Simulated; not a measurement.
# Antifluorite-type Li2O, size series (96 atoms): a short ab initio trajectory

Wanted: a short trajectory of antifluorite-type Li2O, size series (96 atoms) with its pair distributions.

Main program and level: unnamed code; Kohn-Sham DFT, PBE, PAW (set soft_2), plane waves.

### Step 1. The structure

The cell holds 96 atoms: 32 O and 64 Li. Cell: a = 9.220 Å, b = 9.220 Å, c = 9.220 Å, α = 90.0°, β = 90.0°, γ = 90.0°. It derives from Li2O (fluorite-type), repeated 2×2×2. Antifluorite-type Li2O (a = 4.61 Å), 2 x 2 x 2 conventional cells; every coordinate displaced by a Gaussian of 0.03 Å.

Limits known from the start: The Brillouin zone is sampled at Γ only, in a cell whose shortest periodic width is 9 Å.

### Step 2. Dynamics at 600 K

A Nosé–Hoover thermostat steers the temperature while disturbing the dynamics little. The time step is 1.0 fs.

input.yaml

```yaml
crystal:
  lattice:
    - [9.22, 0.0, 0.0]
    - [0.0, 9.22, 0.0]
    - [0.0, 0.0, 9.22]
  atoms:
    - { symbol: O, position: [0.99673, 0.00358, 0.00283] }
    - { symbol: Li, position: [0.12332, 0.12752, 0.13041] }
    - { symbol: Li, position: [0.37912, 0.37608, 0.37422] }
    - { symbol: O, position: [0.00208, 0.24535, 0.24943] }
    - { symbol: Li, position: [0.12365, 0.37147, 0.37718] }
    - { symbol: Li, position: [0.37206, 0.11852, 0.12259] }
    - { symbol: O, position: [0.2525, 0.00186, 0.2461] }
    - { symbol: Li, position: [0.36604, 0.11473, 0.37722] }
    - { symbol: Li, position: [0.12033, 0.37229, 0.1179] }
    - { symbol: O, position: [0.25366, 0.24914, 0.99943] }
    - { symbol: Li, position: [0.37702, 0.37543, 0.1227] }
    - { symbol: Li, position: [0.12518, 0.125, 0.36779] }
    - { symbol: O, position: [0.0073, 0.0015, 0.50371] }
    - { symbol: Li, position: [0.12851, 0.12671, 0.62414] }
    - { symbol: Li, position: [0.37749, 0.37256, 0.87084] }
    - { symbol: O, position: [0.99256, 0.24749, 0.74806] }
    - { symbol: Li, position: [0.12388, 0.37879, 0.88127] }
    - { symbol: Li, position: [0.37968, 0.1286, 0.62845] }
    - { symbol: O, position: [0.24875, 0.00525, 0.7488] }
    - { symbol: Li, position: [0.36826, 0.12395, 0.87296] }
    - { symbol: Li, position: [0.12908, 0.37479, 0.62567] }
    - { symbol: O, position: [0.25201, 0.24672, 0.50058] }
    - { symbol: Li, position: [0.37357, 0.37215, 0.62689] }
    - { symbol: Li, position: [0.12745, 0.12289, 0.87986] }
    - { symbol: O, position: [0.00192, 0.50141, 0.99323] }
    - { symbol: Li, position: [0.12571, 0.62366, 0.11906] }
    - { symbol: Li, position: [0.37537, 0.87322, 0.37307] }
    - { symbol: O, position: [0.99992, 0.75289, 0.24892] }
    - { symbol: Li, position: [0.12344, 0.87489, 0.37916] }
    - { symbol: Li, position: [0.37416, 0.63133, 0.12352] }
    - { symbol: O, position: [0.25534, 0.49752, 0.24646] }
    - { symbol: Li, position: [0.36911, 0.6229, 0.37395] }
    - { symbol: Li, position: [0.12226, 0.87672, 0.12123] }
    - { symbol: O, position: [0.25069, 0.74911, 0.00141] }
    - { symbol: Li, position: [0.37945, 0.87856, 0.12396] }
    - { symbol: Li, position: [0.12657, 0.62106, 0.38102] }
    - { symbol: O, position: [0.99865, 0.49366, 0.49829] }
    - { symbol: Li, position: [0.1304, 0.62634, 0.6262] }
    - { symbol: Li, position: [0.37049, 0.87104, 0.87664] }
    - { symbol: O, position: [0.99645, 0.75517, 0.74733] }
    - { symbol: Li, position: [0.13059, 0.87144, 0.87565] }
    - { symbol: Li, position: [0.37397, 0.62666, 0.62641] }
    - { symbol: O, position: [0.24998, 0.50282, 0.75144] }
    - { symbol: Li, position: [0.37339, 0.62726, 0.87332] }
    - { symbol: Li, position: [0.12226, 0.87296, 0.6284] }
    - { symbol: O, position: [0.25092, 0.75247, 0.50237] }
    - { symbol: Li, position: [0.3765, 0.87523, 0.62783] }
    - { symbol: Li, position: [0.12899, 0.62599, 0.87919] }
    - { symbol: O, position: [0.50263, 0.00115, 0.0023] }
    - { symbol: Li, position: [0.62204, 0.12761, 0.13222] }
    - { symbol: Li, position: [0.87312, 0.37242, 0.37057] }
    - { symbol: O, position: [0.49827, 0.25108, 0.24524] }
    - { symbol: Li, position: [0.61801, 0.37311, 0.37873] }
    - { symbol: Li, position: [0.87645, 0.12406, 0.12756] }
    - { symbol: O, position: [0.75848, 0.00187, 0.25127] }
    - { symbol: Li, position: [0.87236, 0.12, 0.37139] }
    - { symbol: Li, position: [0.62282, 0.37025, 0.12115] }
    - { symbol: O, position: [0.75206, 0.25125, 0.99791] }
    - { symbol: Li, position: [0.87175, 0.37391, 0.12722] }
    - { symbol: Li, position: [0.62674, 0.12378, 0.37767] }
    - { symbol: O, position: [0.50033, 0.99566, 0.49875] }
    - { symbol: Li, position: [0.62423, 0.12533, 0.6219] }
    - { symbol: Li, position: [0.87532, 0.37611, 0.87465] }
    - { symbol: O, position: [0.49317, 0.2529, 0.75257] }
    - { symbol: Li, position: [0.62675, 0.37704, 0.87816] }
    - { symbol: Li, position: [0.87675, 0.12459, 0.62351] }
    - { symbol: O, position: [0.75145, 0.99642, 0.74717] }
    - { symbol: Li, position: [0.87896, 0.12577, 0.8814] }
    - { symbol: Li, position: [0.62602, 0.37457, 0.62342] }
    - { symbol: O, position: [0.75585, 0.25014, 0.50112] }
    - { symbol: Li, position: [0.87475, 0.37184, 0.62155] }
    - { symbol: Li, position: [0.62206, 0.12583, 0.87035] }
    - { symbol: O, position: [0.49618, 0.49562, 0.00179] }
    - { symbol: Li, position: [0.62596, 0.62679, 0.12571] }
    - { symbol: Li, position: [0.87472, 0.87141, 0.37294] }
    - { symbol: O, position: [0.49472, 0.75241, 0.24963] }
    - { symbol: Li, position: [0.62539, 0.87302, 0.37484] }
    - { symbol: Li, position: [0.87805, 0.62229, 0.12354] }
    [... 12 atom lines left out ...]
    - { symbol: O, position: [0.74778, 0.49458, 0.75106] }
    - { symbol: Li, position: [0.87251, 0.629, 0.87] }
    - { symbol: Li, position: [0.62723, 0.87151, 0.62429] }
    - { symbol: O, position: [0.74986, 0.74928, 0.49522] }
    - { symbol: Li, position: [0.87587, 0.8762, 0.62252] }
    - { symbol: Li, position: [0.6256, 0.62661, 0.87265] }
kpoints:
  mp_grid: { grid: [1, 1, 1] }
hamiltonian:
  xc: pbe
scf:
  occupations: { method: fixed }
output:
  forces: true
md:
  timestep: 1.0
  n_steps: 400
  ensemble: nvt_nose_hoover
  temperature: 600
  initial_velocities: maxwell_boltzmann
  seed: 1655
```

Run with:

```
$ dft run input.yaml --threads 4 --pin off --max-ram 8192MiB --backend cpu --events-out ev --progress --plain --runs-dir out
```

Numbers of over 12 decimals in the logs are rounded to 6 here.

The program printed:

```text
Warning: md: disabling space-group detection — thermal motion breaks the input geometry's symmetry, so no spatial operation reduces the k-mesh or symmetrises the density; time reversal is kept, so that k and −k are solved as one point where they differ and the mesh holds both, and exact exchange and, on two spinor components, a DFT+U term hold to it where the run has them: [...]
Engine: dft, aarch64-unknown-linux-gnu
Pseudopotentials: kind: paw
Pseudopotential: O, paw, valence charge 6, recommended cutoff 420 eV (normal), O.paw
Pseudopotential: Li, paw, valence charge 3, recommended cutoff 420 eV (normal), Li.paw
Functional definition: PBE
  parameter kappa = 0.804
  parameter beta = 0.066725
  exchange = pbe_x(kappa = kappa, mu = beta*pi^2/3)
  correlation = pbe_c(beta = beta)
Crystal: 96 atoms, lattice volume = 783.777 Å³
Basis set: ecut = 420 eV, 15419 PW (Γ), exchange–correlation on 128×128×128 points (8 copies of the dense FFT grid, shifted against one another)
Bands: 288, of which v1, the nominal top of the filled ones, is band 192 counted from 1 (191 counted from 0)
Symmetry: 1 space group operations
k-points: 1
Non-local potential: O, projectors of the file, l = 0: 2, l = 1: 2, l = 2: 1
Non-local potential: Li, projectors of the file, l = 0: 3, l = 1: 2, l = 2: 1
PAW form: soft (Blöchl's): semilocal exchange-correlation on the pseudo side does not see the compensation charge
PAW one-centre angular grid: O, 110 points (default); XC on 64 Gauss nodes
PAW one-centre angular grid: Li, 110 points (default); XC on 64 Gauss nodes
Initial density: superposition of atomic densities (neutral atoms: chi_scale 0, normalization atom), corrected by the library's trained network
Initial wavefunctions: pseudopotential atomic-orbital guess
Functional: x = pbe(κ = 0.804, μ = 0.219515), c = pbe(β = 0.066725)
SCF iter   1: F=—  HF=-31354.476358 eV  |F-HF|=—  |Δ(HF+E_count)|=         —  Δρ=5.97e-4  dr2=1.60e-3  ethr=1.77e-3  ⟨swp⟩=5.0  Hψ=872  notcnv=0  defer=92
preconditioner: auto → Resta (q_TF=auto, 2.422 Å⁻¹)  ε∞=2.8  [insulator: Δε(μ)=4.886 eV  Ē_g=15.936 eV  n_scr=178 (ndim 8)  ℏωp=21.2 eV  f_vac=0.000  ε∞_Penn≈2.8]
SCF iter   2: F=—  HF=-31354.457772 eV  |F-HF|=—  |Δ(HF+E_count)|=   1.86e-2  Δρ=3.36e-4  dr2=4.28e-4  ethr=4.16e-7  ⟨swp⟩=2.0  Hψ=487  notcnv=0  defer=94
SCF iter   3: F=—  HF=-31354.458816 eV  |F-HF|=—  |Δ(HF+E_count)|=   1.04e-3  Δρ=1.99e-4  dr2=2.63e-4  ethr=1.11e-7  ⟨swp⟩=2.0  Hψ=326  notcnv=0  defer=54
automatic band count: iteration 3 solves 248 bands in place of 288: the levels show a gap, and the empty bands left out lie too high to hold charge; the band table lists the bands solved (type scf.n_extra_bands for more)
SCF iter   4: F=—  HF=-31354.458836 eV  |F-HF|=—  |Δ(HF+E_count)|=   1.98e-5  Δρ=3.34e-5  dr2=8.20e-6  ethr=6.85e-8  ⟨swp⟩=2.0  Hψ=302  notcnv=0  defer=52
SCF iter   5: F=—  HF=-31354.459265 eV  |F-HF|=—  |Δ(HF+E_count)|=   4.29e-4  Δρ=1.37e-5  dr2=1.19e-6  ethr=2.13e-9  ⟨swp⟩=2.0  Hψ=388  notcnv=0  defer=52
SCF iter   6: F=—  HF=-31354.459265 eV  |F-HF|=—  |Δ(HF+E_count)|=   6.79e-7  Δρ=8.66e-6  dr2=4.96e-7  ethr=3.10e-10  ⟨swp⟩=2.0  Hψ=323  notcnv=0  defer=52
SCF iter   7: F=-31354.459265 eV  HF=-31354.459265 eV  |F-HF|=2.48e-8  |Δ(HF+E_count)|=   5.45e-8  Δρ=2.38e-6  dr2=2.25e-8  ethr=2.50e-11  ⟨swp⟩=2.0  Hψ=640  notcnv=0
SCF 1 converged in 7 iterations: F = -31354.459265 eV  dr2 = 2.25e-8
  greatest PAW one-centre occupation: 1.000 electrons in one spin orbital (limit 2), on the Li atom at site 10 (counted from 0), in its partial waves of l = 0
md step     0: t =     0.00 fs  T =   600.0 K  F+E_penalty+E_count = -31354.45926546 eV  E_kin = 7.367820 eV  conserved = -31347.09144552 eV  (7 SCF iters)
[... from here on, the SCF cycles and remarks between the steps are left out ...]
md step     1: t =     1.00 fs  T =   598.9 K  F+E_penalty+E_count = -31354.44591552 eV  E_kin = 7.354416 eV  conserved = -31347.09150026 eV  (7 SCF iters)
md step     2: t =     2.00 fs  T =   590.0 K  F+E_penalty+E_count = -31354.33604140 eV  E_kin = 7.244715 eV  conserved = -31347.09133198 eV  (7 SCF iters)
md step     3: t =     3.00 fs  T =   573.4 K  F+E_penalty+E_count = -31354.13254878 eV  E_kin = 7.041643 eV  conserved = -31347.09094229 eV  (7 SCF iters)
md step     4: t =     4.00 fs  T =   549.8 K  F+E_penalty+E_count = -31353.84197116 eV  E_kin = 6.751768 eV  conserved = -31347.09033291 eV  (7 SCF iters)
md step     5: t =     5.00 fs  T =   520.0 K  F+E_penalty+E_count = -31353.47441154 eV  E_kin = 6.385222 eV  conserved = -31347.08951885 eV  (4 SCF iters)
md step     6: t =     6.00 fs  T =   485.0 K  F+E_penalty+E_count = -31353.04333320 eV  E_kin = 5.955490 eV  conserved = -31347.08852506 eV  (3 SCF iters)
md step     7: t =     7.00 fs  T =   446.2 K  F+E_penalty+E_count = -31352.56516439 eV  E_kin = 5.479014 eV  conserved = -31347.08737879 eV  (3 SCF iters)
md step     8: t =     8.00 fs  T =   405.1 K  F+E_penalty+E_count = -31352.05868697 eV  E_kin = 4.974556 eV  conserved = -31347.08612594 eV  (3 SCF iters)
md step     9: t =     9.00 fs  T =   363.4 K  F+E_penalty+E_count = -31351.54420027 eV  E_kin = 4.462357 eV  conserved = -31347.08483707 eV  (3 SCF iters)
md step    10: t =    10.00 fs  T =   322.7 K  F+E_penalty+E_count = -31351.04247504 eV  E_kin = 3.963105 eV  conserved = -31347.08358731 eV  (7 SCF iters)
md step    11: t =    11.00 fs  T =   284.8 K  F+E_penalty+E_count = -31350.57355128 eV  E_kin = 3.496738 eV  conserved = -31347.08245797 eV  (4 SCF iters)
md step    12: t =    12.00 fs  T =   250.9 K  F+E_penalty+E_count = -31350.15548495 eV  E_kin = 3.081203 eV  conserved = -31347.08153061 eV  (3 SCF iters)
md step    13: t =    13.00 fs  T =   222.4 K  F+E_penalty+E_count = -31349.80317118 eV  E_kin = 2.731316 eV  conserved = -31347.08086166 eV  (3 SCF iters)
md step    14: t =    14.00 fs  T =   200.2 K  F+E_penalty+E_count = -31349.52738919 eV  E_kin = 2.457806 eV  conserved = -31347.08048679 eV  (3 SCF iters)
md step    15: t =    15.00 fs  T =   184.6 K  F+E_penalty+E_count = -31349.33420440 eV  E_kin = 2.266732 eV  conserved = -31347.08042062 eV  (3 SCF iters)
md step    16: t =    16.00 fs  T =   175.8 K  F+E_penalty+E_count = -31349.22479472 eV  E_kin = 2.159321 eV  conserved = -31347.08064635 eV  (3 SCF iters)
md step    17: t =    17.00 fs  T =   173.6 K  F+E_penalty+E_count = -31349.19571671 eV  E_kin = 2.132234 eV  conserved = -31347.08112029 eV  (2 SCF iters)
md step    18: t =    18.00 fs  T =   177.4 K  F+E_penalty+E_count = -31349.23955117 eV  E_kin = 2.178194 eV  conserved = -31347.08178182 eV  (3 SCF iters)
md step    19: t =    19.00 fs  T =   186.2 K  F+E_penalty+E_count = -31349.34582317 eV  E_kin = 2.286889 eV  conserved = -31347.08256377 eV  (2 SCF iters)
md step    20: t =    20.00 fs  T =   199.2 K  F+E_penalty+E_count = -31349.50205779 eV  E_kin = 2.446020 eV  conserved = -31347.08339660 eV  (7 SCF iters)
md step    21: t =    21.00 fs  T =   215.2 K  F+E_penalty+E_count = -31349.69484277 eV  E_kin = 2.642337 eV  conserved = -31347.08421917 eV  (3 SCF iters)
md step    22: t =    22.00 fs  T =   233.1 K  F+E_penalty+E_count = -31349.91079805 eV  E_kin = 2.862597 eV  conserved = -31347.08498443 eV  (3 SCF iters)
md step    23: t =    23.00 fs  T =   252.0 K  F+E_penalty+E_count = -31350.13738139 eV  E_kin = 3.094366 eV  conserved = -31347.08565362 eV  (3 SCF iters)
[...]
md step   393: t =   393.00 fs  T =   525.2 K  F+E_penalty+E_count = -31347.01082059 eV  E_kin = 6.449268 eV  conserved = -31347.07666487 eV  (4 SCF iters)
md step   394: t =   394.00 fs  T =   527.3 K  F+E_penalty+E_count = -31347.02316214 eV  E_kin = 6.475444 eV  conserved = -31347.07677365 eV  (3 SCF iters)
md step   395: t =   395.00 fs  T =   532.6 K  F+E_penalty+E_count = -31347.07341657 eV  E_kin = 6.539587 eV  conserved = -31347.07701508 eV  (3 SCF iters)
md step   396: t =   396.00 fs  T =   540.6 K  F+E_penalty+E_count = -31347.15784952 eV  E_kin = 6.638053 eV  conserved = -31347.07736557 eV  (3 SCF iters)
md step   397: t =   397.00 fs  T =   550.9 K  F+E_penalty+E_count = -31347.27093367 eV  E_kin = 6.765402 eV  conserved = -31347.07779427 eV  (3 SCF iters)
md step   398: t =   398.00 fs  T =   563.1 K  F+E_penalty+E_count = -31347.40584651 eV  E_kin = 6.914880 eV  conserved = -31347.07826564 eV  (3 SCF iters)
md step   399: t =   399.00 fs  T =   576.5 K  F+E_penalty+E_count = -31347.55505905 eV  E_kin = 7.079014 eV  conserved = -31347.07873736 eV  (3 SCF iters)
md step   400: t =   400.00 fs  T =   590.4 K  F+E_penalty+E_count = -31347.71093045 eV  E_kin = 7.250199 eV  conserved = -31347.07916894 eV  (7 SCF iters)
SCF converged after 7 iterations
Free energy (F): -31347.710930 eV
Harris-Foulkes:  -31347.710930 eV  (|F-HF|=2.99e-8)
Internal energy: -31347.710930 eV  (E = F + TS)
E sigma→0 (E₀):  -31347.710930 eV
Fermi energy:    3.156327 eV
--- Per-component energies (eV) ---
  E_band       = -5541.173393
  E_kinetic    = 7149.047599
  E_local      = -18381.831333  (includes V_loc(G=0)·N_el)
  E_nonlocal   = -573.533451
  E_hartree    = 6111.897108
  E_xc         = -3126.538236
  E_vxc        = -4001.562066  (∫ρ·V_xc dr)
  E_paw        = -6409.895840  (= ΣΔE_a)
  E_vpaw       = -1957.169898  (= ΣTr[D̂ρ^β])
  E_aug_tail   = 0.079798  (compensation charges beyond the density's cutoff)
  E_ewald      = -16116.936575
  E_smearing   = -0.000000  (= −TS)
  E_closure    = 0.000000  (closes the sum)
  Σ components = -31347.710930   (vs F -31347.710930, Δ=0.00e0)
--- Forces (eV/Å), atoms counted from 1 ---
  atom   1  O     -0.73213282    -0.81086451    -0.50010592
  atom   2  Li     0.57194317     0.03288385     0.60247799
  atom   3  Li     0.73980399    -0.74132377     0.16395380
  atom   4  O      0.25223489    -0.18130621    -0.05143965
  atom   5  Li    -0.44504350     0.52445206     1.10707568
  atom   6  Li    -0.65536416    -0.52169220     0.35613081
  atom   7  O      0.73219613     0.12002136     0.29951795
  atom   8  Li     1.15279420    -0.95095045    -0.31959780
  atom   9  Li     0.15567599     0.52287765    -1.18885038
  atom  10  O      0.40304380     0.48142077    -0.31995477
  atom  11  Li    -0.71841074    -0.93395314     1.53677652
  atom  12  Li    -1.42410700    -0.44631878    -0.22733130
  atom  13  O      0.47384286    -0.49518936     0.35761505
  atom  14  Li    -0.01409339    -0.00415539     0.46415645
[...]
atom  95  Li     0.08608159    -0.59054584     0.38059513
  atom  96  Li     0.02631532     0.27818958     0.75672676
  max |Σ_I F_I| component: 1.29e-5 eV/Å
--- MD trajectory: 400 steps, t = 0.0 → 400.0 fs ---
  final state: T = 590.4 K   F+E_penalty+E_count = -31347.71093045 eV   E_kin = 7.250199 eV
  conserved energy: peak-to-peak 1.484e-2 eV (1.545e-4 eV/atom) over 400.0 fs
```

Elapsed: 17 min, on 4 threads of Arm Neoverse V2, shared host; peak memory 0.93 GiB.

The program notes that it switched symmetry off.

Rows from the run:

| time (fs) | T (K) | potential (meV/atom) | conserved (meV/atom) |
| --- | --- | --- | --- |
| 0.0 | 600 | 0.0 | 0.00 |
| 27.0 | 321 | 36.5 | 0.05 |
| 53.0 | 341 | 37.9 | 0.07 |
| 80.0 | 401 | 34.8 | 0.07 |
| 107.0 | 389 | 39.9 | 0.08 |
| 133.0 | 330 | 51.4 | 0.10 |
| 160.0 | 426 | 43.9 | 0.09 |
| 187.0 | 479 | 42.5 | 0.08 |
| 213.0 | 365 | 62.1 | 0.12 |
| 240.0 | 518 | 48.5 | 0.11 |
| 267.0 | 470 | 60.2 | 0.11 |
| 293.0 | 567 | 53.1 | 0.10 |
| 320.0 | 549 | 61.0 | 0.12 |
| 347.0 | 567 | 63.9 | 0.12 |
| 373.0 | 649 | 58.3 | 0.12 |
| 400.0 | 590 | 70.3 | 0.13 |

Mean square displacement from the first frame to the last: O 0.026 Å², Li 0.053 Å².

Mean square displacement against time lag:

| time lag (fs) | Li (Å²) | O (Å²) |
| --- | --- | --- |
| 1.0 | 1.7e-4 | 6.9e-5 |
| 9.0 | 0.0126 | 0.00532 |
| 17.0 | 0.0387 | 0.0171 |
| 25.0 | 0.0661 | 0.0316 |
| 42.0 | 0.0890 | 0.0534 |
| 50.0 | 0.0840 | 0.0547 |
| 59.0 | 0.0771 | 0.0499 |
| 67.0 | 0.0752 | 0.0425 |
| 75.0 | 0.0778 | 0.0350 |
| 83.0 | 0.0822 | 0.0296 |
| 92.0 | 0.0854 | 0.0276 |
| 108.0 | 0.0810 | 0.0323 |
| 117.0 | 0.0740 | 0.0358 |
| 125.0 | 0.0661 | 0.0371 |
| 133.0 | 0.0576 | 0.0362 |
| 141.0 | 0.0500 | 0.0335 |
| 150.0 | 0.0446 | 0.0300 |
| 158.0 | 0.0444 | 0.0280 |
| 175.0 | 0.0596 | 0.0303 |
| 183.0 | 0.0705 | 0.0339 |
| 191.0 | 0.0792 | 0.0376 |
| 200.0 | 0.0829 | 0.0405 |

Over the second half of 400 fs the temperature averages 527 K, rising from about 467 to 581 K (means over the first and last quarter of that half). The conserved energy stays within 0.15 meV/atom, peak to peak. From first frame to last Li has the largest mean square displacement, 0.053 Å² at the end; the farthest move is 0.45 Å. The count of bonds goes from 256 in the first frame to 255 in the last, by one set of cutoffs: 1 pairs passed out of them and 0 came within. The run spans 0.40 ps, too short for its means to be equilibrium values.

(Part 1 of 2 ends here.)

[Logs are printed without paths, hosts, clocks, repeated set-up lines and the standing remarks that a program may print on its own settings, such as how far it seeks lower states.]

[Hosts, paths, dates, database ids (printed as entryN), source tags and the programs' standing remarks are cut or masked in the printed files.]
